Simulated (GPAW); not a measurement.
## puckered GeS monolayer: simulated STM images

What would a tunnelling microscope show on puckered GeS monolayer?

Program: GPAW 26.7.0. Level of theory: GPAW, PAW setups; layer in a repeated cell with vacuum, relaxation of atoms and in-plane cell, in the first sound run; inputs show where later runs differ. Results are calculated unless marked as measured.

## (1) The structure

The cell holds 4 atoms: 2 Ge and 2 S. Its edges and angles: a = 4.470 Å, b = 3.670 Å, c = 16.440 Å, α = 90.0°, β = 90.0°, γ = 90.0°. Vacuum lies along c.

## (2) Relaxation

The atoms are relaxed first, since the surface dipole, and with it the work function, follows the positions of the outer layers.

File run.py:

```python
import json
import numpy as np
from ase import Atoms
from ase.filters import FrechetCellFilter
from ase.optimize import BFGS
from gpaw import GPAW, PW

slab = Atoms(
    ['Ge', 'S', 'S', 'Ge'],
    positions=[
        [0.26820, 0.00000, 7.00000],
        [1.96680, 1.83500, 7.10000],
        [4.20180, 0.00000, 9.34000],
        [2.50320, 1.83500, 9.44000]],
    cell=[[4.47, 0.0, 0.0], [0.0, 3.67, 0.0], [0.0, 0.0, 16.44]],
    pbc=[True, True, True])

slab.calc = GPAW(mode=PW(600), xc='PBE', kpts={'size': (6, 8, 1), 'gamma': True},
                 occupations={'name': 'fermi-dirac', 'width': 0.05}, nbands='200%',
                 convergence={'density': 1e-05}, maxiter=200,
                 symmetry={'tolerance': 1e-3}, txt='slab.txt')
result = {}
# The in-plane cell is free; stress needs a cell that repeats along all three vectors
path = []
opt = BFGS(FrechetCellFilter(slab, mask=[1, 1, 0, 0, 0, 1]), maxstep=0.2)
opt.attach(lambda: path.append((slab.get_potential_energy(), slab.positions.tolist(), slab.get_forces().tolist())))
result['relaxed'] = bool(opt.run(fmax=0.02, steps=45))
result['path'] = path
result['cell'] = slab.cell.tolist()
print('in-plane lattice', slab.cell.cellpar().round(4)[[0, 1, 5]])
energy = slab.get_potential_energy()
fermi = slab.calc.get_fermi_level()
v = slab.calc.get_electrostatic_potential().mean((0, 1)) - fermi
n = slab.calc.get_pseudo_density().mean((0, 1))
L = slab.cell[2, 2]
z = np.arange(len(v)) * L / len(v)
low, high = slab.positions[:, 2].min(), slab.positions[:, 2].max()
below, above = np.interp([low - 4.8, high + 4.8], z, v)
slopes = [np.interp(x, z, np.gradient(v, z)) for x in (low - 4.8, high + 4.8)]
eps = np.array([[slab.calc.get_eigenvalues(k, s) for k in range(len(slab.calc.get_ibz_k_points()))]
                for s in range(slab.calc.get_number_of_spins())]) - fermi
top, bottom = eps[eps < 0].max(), eps[eps > 0].min()
dipole = slab.get_dipole_moment()[2]
print(f'energy {energy:.4f} eV, Fermi level {fermi:.4f} eV, dipole {dipole:.5f} e A')
print(f'potential 4.8 A off the faces, from the Fermi level: lower {below:.4f} eV, upper {above:.4f} eV')
print(f'slope of the potential there: lower {slopes[0]:.5f}, upper {slopes[1]:.5f} eV/A')
print(f'nearest levels on the mesh: {top:.4f} and {bottom:.4f} eV')
print('magnetic moment', round(slab.get_magnetic_moment(), 3))
result.update(energy=energy, fermi=fermi, dipole=dipole, below=below, above=above, slopes=slopes, edges=[top, bottom],
              z=z.tolist(), v=v.tolist(), n=n.tolist(), positions=slab.positions.tolist(),
              forces=slab.get_forces(apply_constraint=False).tolist(), moments=slab.get_magnetic_moments().tolist())
json.dump(result, open('result.json', 'w'))
```

Launch:

```
$ OMP_NUM_THREADS=1 OPENBLAS_NUM_THREADS=1 python run.py
```

The log of the run:

```text
Step          Energy          fmax
BFGS:    0      -18.157727        0.192053
BFGS:    1      -18.159692        0.172957
BFGS:    2      -18.166504        0.094578
BFGS:    3      -18.166922        0.086806
BFGS:    4      -18.171212        0.078979
BFGS:    5      -18.171496        0.073133
BFGS:    6      -18.172218        0.041867
BFGS:    7      -18.172466        0.018328
in-plane lattice [ 4.4257  3.6661 90.    ]
energy -18.1725 eV, Fermi level -0.9446 eV, dipole 0.00103 e A
potential 4.8 A off the faces, from the Fermi level: lower 4.2011 eV, upper 4.2011 eV
slope of the potential there: lower -0.00026, upper 0.00027 eV/A
nearest levels on the mesh: -0.8927 and 0.8673 eV
magnetic moment 0.0
```

Elapsed: 5.6 min, on 1 thread of Arm Neoverse V2, shared host; peak memory 0.41 GiB.

This step gave:

```yaml
dipole_along_the_normal: 0.001031 e·Å
levels_nearest_the_fermi_level_on_the_mesh: -0.8927, 0.8673 eV from the Fermi level
```

Electrostatic potential energy of an electron (without an applied field's), less the Fermi level, planar mean against z:

z (Å), electrostatic potential energy of an electron (without an applied field's), less the Fermi level, planar mean (eV) and a bar from the least value:
```
      0.0        4.2 ##############################
      0.5        4.2 ##############################
      1.0        4.2 ##############################
      1.5        4.2 ##############################
      2.0        4.2 ##############################
      2.5        4.2 ##############################
      3.0        4.2 ##############################
      3.5        4.2 ##############################
      4.0        4.2 ##############################
      4.5        4.2 ##############################
      5.0        4.1 ##############################
      5.5        3.6 #############################
      6.0        1.7 ###########################
      6.5       -5.9 #################
      7.0      -19.1 
      7.5       -8.9 #############
      8.0        0.3 #########################
      8.5       -0.2 ########################
      9.0      -10.8 ###########
      9.5      -18.2 #
     10.0       -4.4 ###################
     10.5        2.1 ###########################
     11.0        3.7 #############################
     11.5        4.1 ##############################
     12.0        4.2 ##############################
     12.5        4.2 ##############################
     13.0        4.2 ##############################
     13.5        4.2 ##############################
     14.0        4.2 ##############################
     14.5        4.2 ##############################
     15.0        4.2 ##############################
     15.5        4.2 ##############################
     16.0        4.2 ##############################
```

The pseudo valence density, planar mean oscillates, so the rows of the table below give means over windows of 0.86 Å about each position, cut where the curve ends. Its maxima inside the range that stand out by 2 % of the span (Å: e/Å³): 6.51: 0.316, 7.36: 0.367, 9.08: 0.367, 9.93: 0.316. Its minima: 7.02: 0.217, 8.22: 0.177, 9.42: 0.217.

Table of pseudo valence density, planar mean by z; means over each step:

| z (Å) | pseudo valence density, planar mean (e/Å³) |
| --- | --- |
| 3.01 | 2.6e-5 |
| 3.87 | 3.2e-4 |
| 4.73 | 0.00392 |
| 5.59 | 0.0468 |
| 6.45 | 0.247 |
| 7.31 | 0.299 |
| 8.17 | 0.209 |
| 9.03 | 0.303 |
| 9.89 | 0.257 |
| 10.75 | 0.0617 |
| 11.61 | 0.00530 |
| 12.47 | 4.3e-4 |
| 13.33 | 3.5e-5 |

The relaxation lowered the energy of the cell by 0.0147 eV (energies extrapolated to zero smearing; the optimiser's log prints free energies). The largest force left on a free atom is 0.018 eV/Å.

## (3) Plane waves, PBE

With the geometry fixed, the planar mean of the potential gives the vacuum level on each side.

This step: GPAW, PAW setups; slab in vacuum (GPAW 26.7.0).

The cell differs from the one that the last finished run ended in (c 16.440 → 16.560 Å).

File run.py:

```python
import json
import numpy as np
from ase import Atoms
from ase.dft.stm import STM
from gpaw import GPAW, PW

slab = Atoms(
    ['Ge', 'S', 'S', 'Ge'],
    positions=[
        [0.28210, 0.00000, 7.00000],
        [1.93072, 1.83303, 7.20259],
        [4.14356, 0.00000, 9.35780],
        [2.49495, 1.83303, 9.56041]],
    cell=[[4.42568, 0.0, 0.0], [-0.0, 3.66606, 0.0], [0.0, 0.0, 16.5604]],
    pbc=[True, True, False])

slab.calc = GPAW(mode=PW(400), xc='PBE', kpts={'size': (6, 8, 1), 'gamma': True},
                 occupations={'name': 'fermi-dirac', 'width': 0.05}, nbands='200%',
                 convergence={'density': 1e-05}, maxiter=200,
                 poissonsolver={'dipolelayer': 'xy'},
                 symmetry={'tolerance': 1e-3}, txt='slab.txt')
result = {}
energy = slab.get_potential_energy()
fermi = slab.calc.get_fermi_level()
v = slab.calc.get_electrostatic_potential().mean((0, 1)) - fermi
n = slab.calc.get_pseudo_density().mean((0, 1))
L = slab.cell[2, 2]
z = np.arange(len(v)) * L / len(v)
low, high = slab.positions[:, 2].min(), slab.positions[:, 2].max()
below, above = np.interp([low - 4.8, high + 4.8], z, v)
slopes = [np.interp(x, z, np.gradient(v, z)) for x in (low - 4.8, high + 4.8)]
eps = np.array([[slab.calc.get_eigenvalues(k, s) for k in range(len(slab.calc.get_ibz_k_points()))]
                for s in range(slab.calc.get_number_of_spins())]) - fermi
top, bottom = eps[eps < 0].max(), eps[eps > 0].min()
dipole = slab.get_dipole_moment()[2]
print(f'energy {energy:.4f} eV, Fermi level {fermi:.4f} eV, dipole {dipole:.5f} e A')
print(f'potential 4.8 A off the faces, from the Fermi level: lower {below:.4f} eV, upper {above:.4f} eV')
print(f'slope of the potential there: lower {slopes[0]:.5f}, upper {slopes[1]:.5f} eV/A')
print(f'nearest levels on the mesh: {top:.4f} and {bottom:.4f} eV')
print('magnetic moment', round(slab.get_magnetic_moment(), 3))
result.update(energy=energy, fermi=fermi, dipole=dipole, below=below, above=above, slopes=slopes, edges=[top, bottom],
              z=z.tolist(), v=v.tolist(), n=n.tolist(), positions=slab.positions.tolist(),
              forces=slab.get_forces(apply_constraint=False).tolist(), moments=slab.get_magnetic_moments().tolist())

# Images need the states of the whole zone, up to time reversal
slab.calc = slab.calc.fixed_density(symmetry={'point_group': False}, txt='states.txt', nbands='290%',
                                    convergence={'bands': 'CBM+1.3'})
stm = STM(slab)
result['stm'] = []
for bias in [-1.0, 1.0]:
    height = high + 4.0
    current = stm.get_averaged_current(bias, height)
    x, y, h = stm.scan(bias, current)
    i, f = divmod(height / L * stm.ldos.shape[2], 1)
    I = abs((1 - f) * stm.ldos[:, :, int(i)] + f * stm.ldos[:, :, int(i) + 1])
    print(f'bias {bias} V: mean current at 4.0 A {current:.4e}, corrugation {np.ptp(h):.4f} A')
    result['stm'].append(dict(bias=bias, current=current, h=(h - high).tolist(), I=I.tolist()))
json.dump(result, open('result.json', 'w'))
```

The log of the run:

```text
energy -18.1448 eV, Fermi level -0.9693 eV, dipole 0.00103 e A
potential 4.8 A off the faces, from the Fermi level: lower 4.2022 eV, upper 4.2021 eV
slope of the potential there: lower -0.00026, upper 0.00026 eV/A
nearest levels on the mesh: -0.8919 and 0.8691 eV
magnetic moment 0.0
bias -1.0 V: mean current at 4.0 A 2.3220e-07, corrugation 0.7296 A
bias 1.0 V: mean current at 4.0 A 5.5850e-06, corrugation 0.1897 A
```

Run time: 60 s. Hardware: 1 thread; peak memory 0.33 GiB.

This step gave:

```
dipole along the normal                    : 0.001035 e·Å
levels nearest the Fermi level on the mesh : -0.8919, 0.8691 eV from the Fermi level
upper work function                        : 4.202 eV
lower work function                        : 4.202 eV
corrugation -1                             : 0.7296 Å
corrugation 1                              : 0.1897 Å
upper ionisation energy                    : 5.094 eV
```

Electrostatic potential energy of an electron (without an applied field's), less the Fermi level, planar mean against z:

z (Å), electrostatic potential energy of an electron (without an applied field's), less the Fermi level, planar mean (eV) and a bar from the least value:
```
        0        4.2 ##############################
        1        4.2 ##############################
        2        4.2 ##############################
        3        4.2 ##############################
        4        4.2 ##############################
        5        4.1 ##############################
        6        2.1 ###########################
        7      -18.1 
        8       -0.3 ########################
        9       -8.9 ############
       10       -5.9 ################
       11        3.6 #############################
       12        4.2 ##############################
       13        4.2 ##############################
       14        4.2 ##############################
       15        4.2 ##############################
       16        4.2 ##############################
```

The pseudo valence density, planar mean oscillates, so the rows of the table below give means over windows of 0.83 Å about each position, cut where the curve ends. Its maxima inside the range that stand out by 2 % of the span (Å: e/Å³): 6.62: 0.323, 7.45: 0.370, 9.11: 0.370, 9.94: 0.323. Its minima: 7.04: 0.213, 8.28: 0.177, 9.52: 0.213.

Pseudo valence density, planar mean against z; means over each step:

z (Å), pseudo valence density, planar mean (e/Å³) and a bar:
```
     2.90      0.000 
     3.73      0.000 
     4.56      0.002 
     5.39      0.023 ##
     6.22      0.182 ###################
     7.05      0.282 ##############################
     7.88      0.259 ############################
     8.71      0.266 ############################
     9.54      0.279 ##############################
    10.37      0.170 ##################
    11.20      0.020 ##
    12.03      0.002 
    12.86      0.000 
    13.69      0.000
```

Tip height over the top atom over a1 and a2. Sample bias -1 V, constant current at the mean current 4.0 Å over the top atom.

Ten even steps from '0' (3.54 Å) to '9' (4.27 Å):
```
321000245677776655444
321001346677776665444
321001356778877665544
311012457788887765543
211013467889988766543
211123568899998876543
211124678999999876543
211134678999999877643
211135678999999877643
211134678999999877643
211124678999999876543
211123568899998876543
211013467889988766543
311012457788887765543
321001356778877665544
321001346677776665444
321000245677776655444
321000245677766655444
```
Columns: a1 from 0 to 0.952; rows upwards: a2 from 0 to 0.944.

Local density of states summed over the bias window over a1 and a2. Sample bias -1 V, constant height 4.0 Å over the top atom.

Ten even steps from '_' (0.86 × 1e-7 arbitrary) to '@' (5.00 × 1e-7 arbitrary):
```
..__________....--==========------::::::..
..__________..::--====++++====----::::::..
..__________..::--==++++++++====----::::..
..________....--==++********++==----::::..
..________..::--++**######****++==--::::..
..________..::==**##%%%%%%##**++==--::::..
..______....--==**##%%@@@@%%##**++==--::..
..______..::--++**%%@@@@@@@@%%**++==--::..
..______..::--++##%%@@@@@@@@%%**++==--::..
..______..::--++**%%@@@@@@@@%%**++==--::..
..______....--==**##%%@@@@%%##**++==--::..
..________..::==**##%%%%%%##**++==--::::..
..________..::--++**######****++==--::::..
..________....--==++********++==----::::..
..__________..::--==++++++++====----::::..
..__________..::--====++++====----::::::..
..__________....--==========------::::::..
..____________..::--========------::::::..
```
Columns: a1 from 0 to 0.952; rows upwards: a2 from 0 to 0.944.

Tip height over the top atom over a1 and a2. Sample bias 1 V, constant current at the mean current 4.0 Å over the top atom.

Ten even steps from '0' (3.89 Å) to '9' (4.08 Å):
```
210001235678888876543
210001245678888876543
210001245678899887543
210001245678999887643
200001245688999887643
100001345788999987643
100001346789999987643
100001246789999987643
100001246789999987643
100001246789999987643
100001346789999987643
100001345788999987643
200001245688999887643
210001245678999887643
210001245678899887543
210001245678888876543
210001235678888876543
210001235678888876543
```
Columns: a1 from 0 to 0.952; rows upwards: a2 from 0 to 0.944.

Local density of states summed over the bias window over a1 and a2. Sample bias 1 V, constant height 4.0 Å over the top atom.

Values in units of 1e-6 arbitrary, 12 rows by 16 columns, each cell a mean:
```
5.0 4.9 4.8 4.9 5.0 5.2 5.5 5.8 6.0 6.2 6.3 6.2 6.0 5.8 5.5 5.3
5.0 4.9 4.8 4.9 5.0 5.3 5.6 5.8 6.1 6.3 6.3 6.3 6.1 5.8 5.5 5.3
5.0 4.9 4.8 4.9 5.0 5.3 5.6 5.9 6.2 6.3 6.4 6.3 6.1 5.8 5.5 5.3
5.0 4.8 4.8 4.9 5.0 5.3 5.6 6.0 6.2 6.4 6.5 6.4 6.2 5.9 5.6 5.3
5.0 4.8 4.8 4.9 5.0 5.3 5.7 6.0 6.3 6.5 6.5 6.4 6.2 5.9 5.6 5.3
5.0 4.8 4.8 4.8 5.0 5.3 5.7 6.0 6.3 6.5 6.6 6.5 6.3 5.9 5.6 5.3
5.0 4.8 4.8 4.9 5.0 5.3 5.7 6.0 6.3 6.5 6.5 6.5 6.3 5.9 5.6 5.3
5.0 4.8 4.8 4.9 5.0 5.3 5.6 6.0 6.2 6.4 6.5 6.4 6.2 5.9 5.6 5.3
5.0 4.9 4.8 4.8 5.0 5.3 5.6 5.9 6.2 6.4 6.4 6.3 6.2 5.8 5.5 5.3
5.0 4.9 4.8 4.9 5.0 5.3 5.6 5.9 6.1 6.3 6.3 6.3 6.1 5.8 5.5 5.3
5.0 4.9 4.8 4.9 5.0 5.2 5.5 5.8 6.0 6.2 6.3 6.2 6.0 5.8 5.5 5.3
5.0 4.9 4.8 4.9 5.0 5.2 5.5 5.8 6.0 6.2 6.2 6.2 6.0 5.8 5.5 5.3
```
Columns: a1 from 0 to 0.952; rows upwards: a2 from 0 to 0.944.

The layer is gapped, so the Fermi level lies somewhere inside the gap, set by smearing and numerics, and these work functions are no property of the material; the band edges below the vacuum level are. The potential is flat to 2.6e-4 eV/Å where it is read, so the vacuum is wide enough.

## (4) A changed run

One more run, with changed settings.

run.py, as its differences from that of step 3:

```diff
@@ -3,3 +3,2 @@
 from ase import Atoms
-from ase.dft.stm import STM
 from gpaw import GPAW, PW
@@ -14,3 +13,3 @@
     cell=[[4.42568, 0.0, 0.0], [-0.0, 3.66606, 0.0], [0.0, 0.0, 16.5604]],
-    pbc=[True, True, False])
+    pbc=[True, True, True])
 
@@ -18,3 +17,3 @@
                  occupations={'name': 'fermi-dirac', 'width': 0.05}, nbands='200%',
-                 convergence={'density': 1e-05}, maxiter=200,
+                 convergence={'density': 1e-05}, maxiter=100,
                  poissonsolver={'dipolelayer': 'xy'},
@@ -43,16 +42,2 @@
               forces=slab.get_forces(apply_constraint=False).tolist(), moments=slab.get_magnetic_moments().tolist())
-
-# Images need the states of the whole zone, up to time reversal
-slab.calc = slab.calc.fixed_density(symmetry={'point_group': False}, txt='states.txt', nbands='290%',
-                                    convergence={'bands': 'CBM+1.3'})
-stm = STM(slab)
-result['stm'] = []
-for bias in [-1.0, 1.0]:
-    height = high + 4.0
-    current = stm.get_averaged_current(bias, height)
-    x, y, h = stm.scan(bias, current)
-    i, f = divmod(height / L * stm.ldos.shape[2], 1)
-    I = abs((1 - f) * stm.ldos[:, :, int(i)] + f * stm.ldos[:, :, int(i) + 1])
-    print(f'bias {bias} V: mean current at 4.0 A {current:.4e}, corrugation {np.ptp(h):.4f} A')
-    result['stm'].append(dict(bias=bias, current=current, h=(h - high).tolist(), I=I.tolist()))
 json.dump(result, open('result.json', 'w'))
```

The log of the run:

```text
AssertionError
```

Elapsed: 0.72 s, on 1 thread; peak memory 0.13 GiB.

The program refused the input before any cycle.

The fault put into the input: a dipole layer in a cell that repeats along the normal (pbc_z = true).

## (5) Summary of results

```yaml
work_function_both_faces_fermi_level_placed_in_the_gap_by_the_smearing: 4.20 eV
ionisation_energy_from_the_upper_face_highest_filled_level_on_the_mesh: 5.09 eV
electron_affinity_from_the_upper_face_lowest_empty_kohn_sham_level_on_the_mesh: 3.33 eV
dipole_along_the_normal: 0.0010 e Å, near the numerical noise
corrugation_at_minus_1_v: 0.730 Å
corrugation_at_1_v: 0.190 Å
```

What this shows: The corrugation at constant current is largest at -1 V, where the tip height varies by 0.73 Å over the cell. Negative sample bias images filled states, positive bias empty ones. The levels nearest the Fermi level on the mesh lie 1.76 eV apart, so the slab is gapped there: the smearing puts the Fermi level inside the gap, and from either face the ionisation energy is the work function plus 0.89 eV. Both are Kohn-Sham levels on the mesh, and semilocal gaps are too small, so the affinity tends to come out too large and the ionisation energy too small. The images are of Tersoff-Hamann type: an s-wave tip, no tip-sample forces, heights closer than in a microscope. Biases count from a Fermi level whose place in the gap is arbitrary, so only their reach past the band edges has a meaning. The small printed dipole stands for a step of -12 meV from the lower to the upper face, and the probes find -0.044 meV; values this small are near the numerical noise of both. The layer's cell and atoms come from the relaxation; spin-orbit coupling and temperature are left out.

[Logs are printed without paths, hosts, clocks, repeated set-up lines and the standing remarks that a program may print on its own settings, such as how far it seeks lower states.]

[Hosts, paths, dates, database ids (printed as entryN), source tags and the programs' standing remarks are cut or masked in the printed files.]
